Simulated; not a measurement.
# Dielectric response of Li2S (111) films, part 4 of 5

Aim: the electronic and static ε of antifluorite Li2S (111) from films of several thicknesses in a field.

Plane-wave DFT, PBE, built-in PAW (the session's first sound run).

So far. Step 18 (Single point, 15 atoms, units 5, field -0.05 V/Å): The dipole is -0.0502 e·Å, and the gap on the mesh 3.499 eV. Step 19 (Response with the atoms held, 15 atoms, units 5): The induced dipole is that of a conductor 12.82 Å thick.

**20. Field on, atoms free, 15 atoms, units 5, field 0.05 V/Å**

This step: plane-wave DFT, PBE, built-in PAW.

The same pair of relaxations in the field for this thickness.

Contents of input.yaml:

```yaml
crystal:
  lattice:
    - [4.0446507879, -2.9e-09, 0.0]
    - [-2.0223253915, 3.5027703332, 0.0]
    - [0.0, 0.0, 32.8609959289]
  atoms:
    - { symbol: Li, position: [0.6666666667, 0.3333333333, 0.2796834662] }
    - { symbol: S, position: [0.3333333333, 0.6666666667, 0.298996705] }
    - { symbol: Li, position: [0.0, 0.0, 0.3252369492] }
    - { symbol: Li, position: [0.3333333333, 0.6666666667, 0.3745491944] }
    - { symbol: S, position: [0.0, 0.0, 0.399908212] }
    - { symbol: Li, position: [0.6666666667, 0.3333333333, 0.4248438328] }
    - { symbol: Li, position: [0.0, 0.0, 0.4750243992] }
    - { symbol: S, position: [0.6666666667, 0.3333333333, 0.5000000006] }
    - { symbol: Li, position: [0.3333333333, 0.6666666667, 0.5249756039] }
    - { symbol: Li, position: [0.6666666667, 0.3333333333, 0.57515617] }
    - { symbol: S, position: [0.3333333333, 0.6666666667, 0.6000917876] }
    - { symbol: Li, position: [0.0, 0.0, 0.6254508071] }
    - { symbol: Li, position: [0.3333333333, 0.6666666667, 0.6747630503] }
    - { symbol: S, position: [0.0, 0.0, 0.7010032903] }
    - { symbol: Li, position: [0.6666666667, 0.3333333333, 0.7203165314] }
kpoints:
  mp_grid: { grid: [6, 6, 1] }
hamiltonian:
  xc: pbe
scf:
  occupations: { method: fixed }
  convergence: { dr2_threshold: 1.0e-10 }
efield:
  axis: 3
  dipole_correction: true
  ramp_position: 0.97
  ramp_width: 0.06
  amplitude: 0.05
relax:
  f_tol: 0.0006
  max_steps: 70
output:
  write_potential: true
  write_density: true
  volumetric_format: npy
```

Run with:

```bash
$ dft run input.yaml --threads 4 --pin off --max-ram 6144MiB --backend cpu --events-out ev --progress --plain --runs-dir out
```

Numbers of over 12 decimals in the logs are rounded to 6 here.

What it wrote:

```text
[...]
Crystal: 15 atoms, lattice volume = 465.558 Å³
Basis set: ecut = 420 eV, 9121 PW (Γ), exchange–correlation on 60×60×450 points (8 copies of the dense FFT grid, shifted against one another)
Bands: 45, of which v1, the nominal top of the filled ones, is band 30 counted from 1 (29 counted from 0)
Symmetry: 6 space group operations
k-points: 7 of 36 (time reversal used)
[...]
- { symbol: S, position: [0.666667, 0.333333, 0.499920] }
    - { symbol: Li, position: [0.333333, 0.666667, 0.525003] }
    - { symbol: Li, position: [0.666667, 0.333333, 0.575185] }
    - { symbol: S, position: [0.333333, 0.666667, 0.600022] }
    - { symbol: Li, position: [0, 0, 0.625485] }
    - { symbol: Li, position: [0.333333, 0.666667, 0.674797] }
    - { symbol: S, position: [0, 0, 0.700933] }
    - { symbol: Li, position: [0.666667, 0.333333, 0.720462] }
[key lines of the parts left out:]
SCF converged after 5 iterations
Free energy (F): -6576.942086 eV
Fermi energy:    -1.195995 eV
Dipole field:    D = 0.023387 V/Å  (p = 0.060170 e·Å, saw-weighted, corrected)
```

Elapsed: 9.5 s, on 4 threads of Arm Neoverse V2, shared host; peak memory 0.75 GiB.

The relaxation took 3 steps and lowered the energy by 2.5e-4 eV; the largest force on the free atoms ends at 1.7e-4 eV/Å.

The dipole is 0.0602 e·Å, and the gap on the mesh 3.570 eV.

**21. Relaxing in the field, 15 atoms, units 5, field -0.05 V/Å**

The opposite sign, again from the field-free geometry; the difference of the two cancels what relaxes without a field.

Edit input.yaml of step 20 so:

```diff
@@ -33,3 +33,3 @@
   ramp_width: 0.06
-  amplitude: 0.05
+  amplitude: -0.05
 relax:
```

What it wrote:

```text
[...]
Crystal: 15 atoms, lattice volume = 465.558 Å³
Basis set: ecut = 420 eV, 9121 PW (Γ), exchange–correlation on 60×60×450 points (8 copies of the dense FFT grid, shifted against one another)
Bands: 45, of which v1, the nominal top of the filled ones, is band 30 counted from 1 (29 counted from 0)
Symmetry: 6 space group operations
k-points: 7 of 36 (time reversal used)
[...]
- { symbol: S, position: [0.666667, 0.333333, 0.500080] }
    - { symbol: Li, position: [0.333333, 0.666667, 0.524955] }
    - { symbol: Li, position: [0.666667, 0.333333, 0.575138] }
    - { symbol: S, position: [0.333333, 0.666667, 0.600181] }
    - { symbol: Li, position: [0, 0, 0.625447] }
    - { symbol: Li, position: [0.333333, 0.666667, 0.674757] }
    - { symbol: S, position: [0, 0, 0.701113] }
    - { symbol: Li, position: [0.666667, 0.333333, 0.720214] }
[key lines of the parts left out:]
SCF converged after 5 iterations
Free energy (F): -6576.942086 eV
Fermi energy:    -1.195995 eV
Dipole field:    D = -0.023386 V/Å  (p = -0.060169 e·Å, saw-weighted, corrected)
```

Elapsed: 9.5 s, on 4 threads; peak memory 0.76 GiB.

The relaxation took 3 steps and lowered the energy by 2.5e-4 eV; the largest force on the free atoms ends at 1.7e-4 eV/Å.

The dipole is -0.0602 e·Å, and the gap on the mesh 3.570 eV.

**22. Response with the atoms relaxed, 15 atoms, units 5**

This step: plane-wave DFT, PBE, built-in PAW; response to a field along the normal, atoms relaxed.

Local field over the applied field, running mean. From the potentials at -0.05 and 0.05 V/Å; running mean over 3.302 Å, taken twice. Local field over applied field against z:

```
z (Å)  local field over applied field
    5                           0.987
    6                           0.908
    7                           0.714
    8                           0.486
    9                           0.228
   10                           0.163
   11                           0.107
   12                           0.135
   13                           0.139
   14                           0.130
   15                           0.129
   16                           0.128
   17                           0.128
   18                           0.129
   19                           0.130
   20                           0.143
   21                           0.129
   22                           0.107
   23                           0.170
   24                           0.256
   25                           0.524
   26                           0.738
   27                           0.932
   28                           0.990
```

The induced dipole is that of a conductor 15.37 Å thick.

**23. Electronic ε from the series**

This step: plane-wave DFT, PBE, built-in PAW; permittivity from the thickness series, atoms held.

Each added layer adds t(1 − 1/ε) to the dipole term, so the slope against thickness gives ε without a choice of where the film ends.

This step gave:

```
slope                : 0.7419
intercept of the fit : 2.081 Å
ε of the interior    : 3.874
```

Equivalent conductor thickness against distance between the outer atoms:

```
distance between the outer atoms (Å)  equivalent conductor thickness (Å)
                                4.61                                5.50
                                7.90                                7.94
                               14.48                                12.8
```

By hand, from the thinnest and the thickest film: slope = (12.822 − 5.497) / (14.480 − 4.607) = 0.742, so ε = 1/(1 − 0.742) = 3.87.

**24. Static ε from the series**

This step: plane-wave DFT, PBE, built-in PAW; permittivity from the thickness series, atoms relaxed.

The same fit for the relaxed films. The nearer its slope lies to 1, the more ε hangs on small errors.

Numbers from this step:

```yaml
slope: 0.8710
intercept_of_the_fit: 2.757 Å
eps_of_the_interior: 7.753
```

Equivalent conductor thickness against distance between the outer atoms:

```
distance between the outer atoms (Å)  equivalent conductor thickness (Å)
                                4.61                                6.77
                                7.90                                9.64
                               14.48                                15.4
```

By hand, from the thinnest and the thickest film: slope = (15.370 − 6.769) / (14.481 − 4.607) = 0.871, so ε = 1/(1 − 0.871) = 7.76. One nm of such a film has the capacitance of 3.9/7.76 = 0.50 nm of SiO₂ (its equivalent oxide thickness).

**25. The bulk crystal**

This step: plane-wave DFT, PBE, built-in PAW.

System of this step: antifluorite Li2S. It takes space group Fm-3m (No. 225, cubic). Conventional cell: a = 5.720 Å, b = 5.720 Å, c = 5.720 Å, α = 90.00°, β = 90.00°, γ = 90.00°. Nearest to S lie 8 Li at 2.48 Å. Li has 4 S at 2.48 Å nearest. Farther neighbours and most contacts between anions are not listed.

Band edges are better read in the bulk than in a thin slab, where confinement and surface states shift them. The bulk run gives them against its mean potential.

Contents of input.yaml:

```yaml
crystal:
  lattice:
    - [0.0, 2.86, 2.86]
    - [2.86, 0.0, 2.86]
    - [2.86, 2.86, 0.0]
  atoms:
    - { symbol: S, position: [0.0, 0.0, 0.0] }
    - { symbol: Li, position: [0.25, 0.25, 0.25] }
    - { symbol: Li, position: [0.75, 0.75, 0.75] }
kpoints:
  mp_grid: { grid: [8, 8, 8] }
  band_path: { path: [VBM, CBM], npoints: 1 }
hamiltonian:
  xc: pbe
scf:
  occupations: { method: fixed }
  convergence: { dr2_threshold: 1.0e-09 }
output:
  eigenvalues: true
checkpoint:
  write: bulk.run
  compress: false
  write_wavefunctions: false
```

What it wrote:

```text
[...]
Crystal: 3 atoms, lattice volume = 46.787 Å³
Basis set: ecut = 420 eV, 941 PW (Γ)
Bands: 10, of which v1, the nominal top of the filled ones, is band 6 counted from 1 (5 counted from 0)
Symmetry: 48 space group operations
[...]
k-points: 29 of 512
[...]
SCF iter   1: F=—  HF=-1315.506245 eV  |F-HF|=—  |Δ(HF+E_count)|=         —  Δρ=4.00e-4  dr2=8.70e-5  ethr=1.77e-3  ⟨swp⟩=4.0  Hψ=1701  notcnv=0  defer=17
[...]
SCF iter   8: F=-1315.505909 eV  HF=-1315.505909 eV  |F-HF|=2.68e-10  |Δ(HF+E_count)|=   3.70e-9  Δρ=6.83e-7  dr2=3.53e-10  ethr=8.33e-12  ⟨swp⟩=2.6  Hψ=1172  notcnv=0
SCF 1 converged in 8 iterations: F = -1315.505909 eV  dr2 = 3.53e-10
[...]
SCF converged after 8 iterations
Free energy (F): -1315.505909 eV
[...]
Internal energy: -1315.505909 eV  (E = F + TS)
E sigma→0 (E₀):  -1315.505909 eV
Fermi energy:    2.259192 eV
[...]
--- Band table (eV; the first three rows and the last of 29) ---
[...]
```

Elapsed: 0.68 s, on 4 threads; peak memory 0.27 GiB; 1.8 s of CPU time.

This step gave:

```yaml
gap_on_the_k_mesh: 3.398 eV
gap_along_the_path: 3.398 eV
smallest_direct_gap_along_the_path: 4.207 eV
gap_the_smaller_of_path_and_mesh: 3.398 eV
```

The gap is 3.40 eV.

**26. Band edges against the vacuum, levels PBE**

This step: plane-wave DFT, PBE, built-in PAW; band edges against the vacuum, bulk levels by PBE.

System of this step: Li2S (111), 5 units. The cell holds 15 atoms: 10 Li and 5 S. Its edges and angles: a = 4.045 Å, b = 4.045 Å, c = 32.861 Å, α = 90.0°, β = 90.0°, γ = 120.0°. It derives from Li2S (antifluorite Li2S). Vacuum lies along c.

The averaged potential in the middle of the thickest slab ties the bulk's levels to the vacuum level.

Contents of align.yaml:

```yaml
surface:
  bulk: { run: bulk.run }
  slab: { run: rel5.run, axis: 3 }
  face: plus
  period: 3.30244
```

Run with:

```bash
$ dft align-bands align.yaml -- --threads 4 --pin off
```

What it wrote:

```text
plus face
ionisation energy 4.656 eV
electron affinity 1.258 eV
  bulk: levels by pbe on the potential of pbe; from 14.78 to 18.08 Å its average varies by 0.0243 eV and climbs by +0.0000; the bulk's density to 0.38 % (its layers are strained against the bulk's: take a thicker slab or side, or run the bulk at their strain); the bulk's run parts from the cell's at basis.xc_grid
  vacuum: slopes by 0.0000 eV/Å; line-up 5.2796 eV
  the slab's own level stands -0.025 eV from the bulk's
  of the slab's run: its band edges are its mesh's, and a band can turn off it. A run with kpoints.band_path: { path: [VBM, CBM], npoints: 1 } finds the zone's
```

It took 0.05 s on 4 threads.

This step gave:

```
ionisation energy : 4.656 eV
electron affinity : 1.258 eV
slab level shift  : -0.02507 eV
```

Check by hand: ionisation energy less affinity, 4.66 − (1.26) = 3.40 eV, is the bulk gap at this level.

The program warns that the averaged potential varies by 0.02 eV in the slab's middle, which these edges carry as an error.

**27. The bulk with HSE06**

This step: plane-wave DFT, HSE06, built-in PAW.

System of this step: antifluorite Li2S. It takes space group Fm-3m (No. 225, cubic). Conventional cell: a = 5.720 Å, b = 5.720 Å, c = 5.720 Å, α = 90.00°, β = 90.00°, γ = 90.00°. Nearest to S lie 8 Li at 2.48 Å. Nearest to Li lie 4 S at 2.48 Å. Farther neighbours and most contacts between anions are not listed.

A hybrid functional removes part of the gap error, and is affordable in the small bulk cell.

input.yaml, the sections that differ from step 25:

```yaml
kpoints:
  mp_grid: { grid: [6, 6, 6] }
hamiltonian:
  xc: hse06
scf:
  occupations: { method: fixed }
  convergence: { dr2_threshold: 1.0e-08 }
checkpoint:
  write: bulk-hse.run
  compress: false
  write_wavefunctions: false
# crystal, output: as in step 25
```

Run with:

```bash
$ dft run input.yaml --threads 4 --pin off --max-ram 6144MiB --backend cpu --events-out ev --progress --plain --runs-dir out
```

What it wrote:

```text
[...]
davidson cushion auto → on  (no smearing: the cushion is to keep the highest requested band from converging to the state above it; pin scf.eigensolver.cushion to override)
Crystal: 3 atoms, lattice volume = 46.787 Å³
Basis set: ecut = 420 eV, 941 PW (Γ)
Bands: 10, of which v1, the nominal top of the filled ones, is band 6 counted from 1 (5 counted from 0)
Symmetry: 48 space group operations
[...]
k-points: 16 of 216
[...]
SCF iter   1: F=—  HF=-1315.503667 eV  |F-HF|=—  |Δ(HF+E_count)|=         —  Δρ=4.82e-4  dr2=1.49e-4  ethr=1.77e-3  ⟨swp⟩=2.0  Hψ=1246  notcnv=0
[...]
SCF iter   2: F=-1315.503681 eV  HF=-1315.503654 eV  |F-HF|=2.72e-5  |Δ(HF+E_count)|=   1.33e-5  Δρ=1.14e-4  dr2=2.18e-6  ethr=1.84e-8  ⟨swp⟩=3.1  Hψ=966  notcnv=0  defer=1
SCF 1 stopped early in 2 iterations: F = -1315.503681 eV  dr2 = 2.18e-6
[...]
Exchange kernel: α = 0.2500, screened, ω = 0.2079 Å⁻¹, Wigner–Seitz truncation, v(0) = 1046.6790 eV·Å³, q-mesh 6×6×6, nearest image of the exchange supercell L = 24.27 Å, pair-density grid 15×15×15, without the augmentation charges, whose exchange is taken in its separable form by FFT convolution over the k-point mesh (sized by the pseudopotential files, 24×24×24 at the most), smooth part of the exact exchange by density-matrix convolution
Frozen-core exchange: fock
SCF iter   1: F=—  HF=-1316.366504 eV  |F-HF|=—  |Δ(HF+E_count)|=         —  Δρ=2.48e-3  dr2=1.88e-3  ethr=1.81e-7  ⟨swp⟩=7.4  Hψ=957  notcnv=0
[...]
SCF iter   5: F=-1316.367305 eV  HF=-1316.367305 eV  |F-HF|=1.10e-7  |Δ(HF+E_count)|=   3.14e-6  Δρ=2.70e-5  dr2=1.29e-6  ethr=1.72e-8  ⟨swp⟩=3.0  Hψ=544  notcnv=0
SCF 2 stopped early in 5 iterations: F = -1316.367305 eV  dr2 = 1.29e-6
[...]
hybrid outer 1: dexx = +1.671e-3 eV, tail = 5.21e-6 eV
[...]
Frozen-core exchange: fock
SCF iter   1: F=—  HF=-1316.367337 eV  |F-HF|=—  |Δ(HF+E_count)|=         —  Δρ=1.95e-5  dr2=3.35e-7  ethr=2.17e-7  ⟨swp⟩=2.1  Hψ=386  notcnv=0
[...]
SCF iter   3: F=-1316.367337 eV  HF=-1316.367337 eV  |F-HF|=1.90e-9  |Δ(HF+E_count)|=   1.25e-7  Δρ=2.73e-6  dr2=4.91e-9  ethr=3.94e-11  ⟨swp⟩=4.1  Hψ=615  notcnv=0
SCF 3 converged in 3 iterations: F = -1316.367337 eV  dr2 = 4.91e-9
hybrid outer 2: dexx = +1.493e-7 eV, tail = 1.10e-8 eV, Δε = 1.08e-3 eV (about 5.67e-5 eV left of the loop's levels)
hybrid SCF converged: 2 outer / 8 inner (+2 warm-up), last move |dexx| = 1.49e-7 eV, tail = 1.10e-8 eV
[...]
Free energy (F): -1316.367337 eV
Frozen-core exchange: fock
[...]
Internal energy: -1316.367337 eV  (E = F + TS)
E sigma→0 (E₀):  -1316.367337 eV
Fermi energy:    1.547499 eV
[...]
--- Band table (eV; the first three rows and the last of 16) ---
[...]
```

It took 3.8 s on 4 threads; peak memory 1 GiB; 12 s of CPU time.

Numbers from this step:

| Item | Value |
| --- | --- |
| gap on the k-mesh | 4.344 eV |

The gap is 4.34 eV.

**28. Band edges against the vacuum, levels HSE06**

This step: plane-wave DFT, PBE, built-in PAW; band edges against the vacuum, bulk levels by HSE06.

System of this step: Li2S (111), 5 units. The cell holds 15 atoms: 10 Li and 5 S. Its edges and angles: a = 4.045 Å, b = 4.045 Å, c = 32.861 Å, α = 90.0°, β = 90.0°, γ = 120.0°. It derives from Li2S (antifluorite Li2S). Vacuum lies along c.

The same line-up with the hybrid's levels.

Contents of align.yaml:

```yaml
surface:
  bulk: { run: bulk.run, levels_from: { run: bulk-hse.run } }
  slab: { run: rel5.run, axis: 3 }
  face: plus
  period: 3.30244
```

Run with:

```bash
$ dft align-bands align.yaml -- --threads 4 --pin off
```

What it wrote:

```text
plus face
ionisation energy 5.368 eV
electron affinity 1.024 eV
  bulk: levels by hse06 on the potential of pbe; from 14.78 to 18.08 Å its average varies by 0.0243 eV and climbs by +0.0000; the bulk's density to 0.38 % (its layers are strained against the bulk's: take a thicker slab or side, or run the bulk at their strain); the bulk's run parts from the cell's at basis.xc_grid, basis.xc_grid of the levels' run
  vacuum: slopes by 0.0000 eV/Å; line-up 5.2796 eV
  of the bulk's run: of the levels' run: its band edges are its mesh's, and a band can turn off it. A run with kpoints.band_path: { path: [VBM, CBM], npoints: 1 } finds the zone's
[...]
```

Run time: 0.06 s. Hardware: 4 threads.

This step gave:

- ionisation energy: 5.368 eV
- electron affinity: 1.024 eV

Check by hand: ionisation energy less affinity, 5.37 − (1.02) = 4.34 eV, is the bulk gap at this level.

The program warns that the averaged potential varies by 0.02 eV in the slab's middle, which these edges carry as an error.

(Continued in part 5 of 5.)

[Logs are printed without paths, hosts, clocks, repeated set-up lines and the standing remarks that a program may print on its own settings, such as how far it seeks lower states.]

[Hosts, paths, dates, database ids (printed as entryN), source tags and the programs' standing remarks are cut or masked in the printed files.]

[Maps of the electrostatic potential energy from the program leave out the sawtooth potential of an applied field or a dipole correction, so their vacuum need not be flat; planar profiles and work functions include it.]
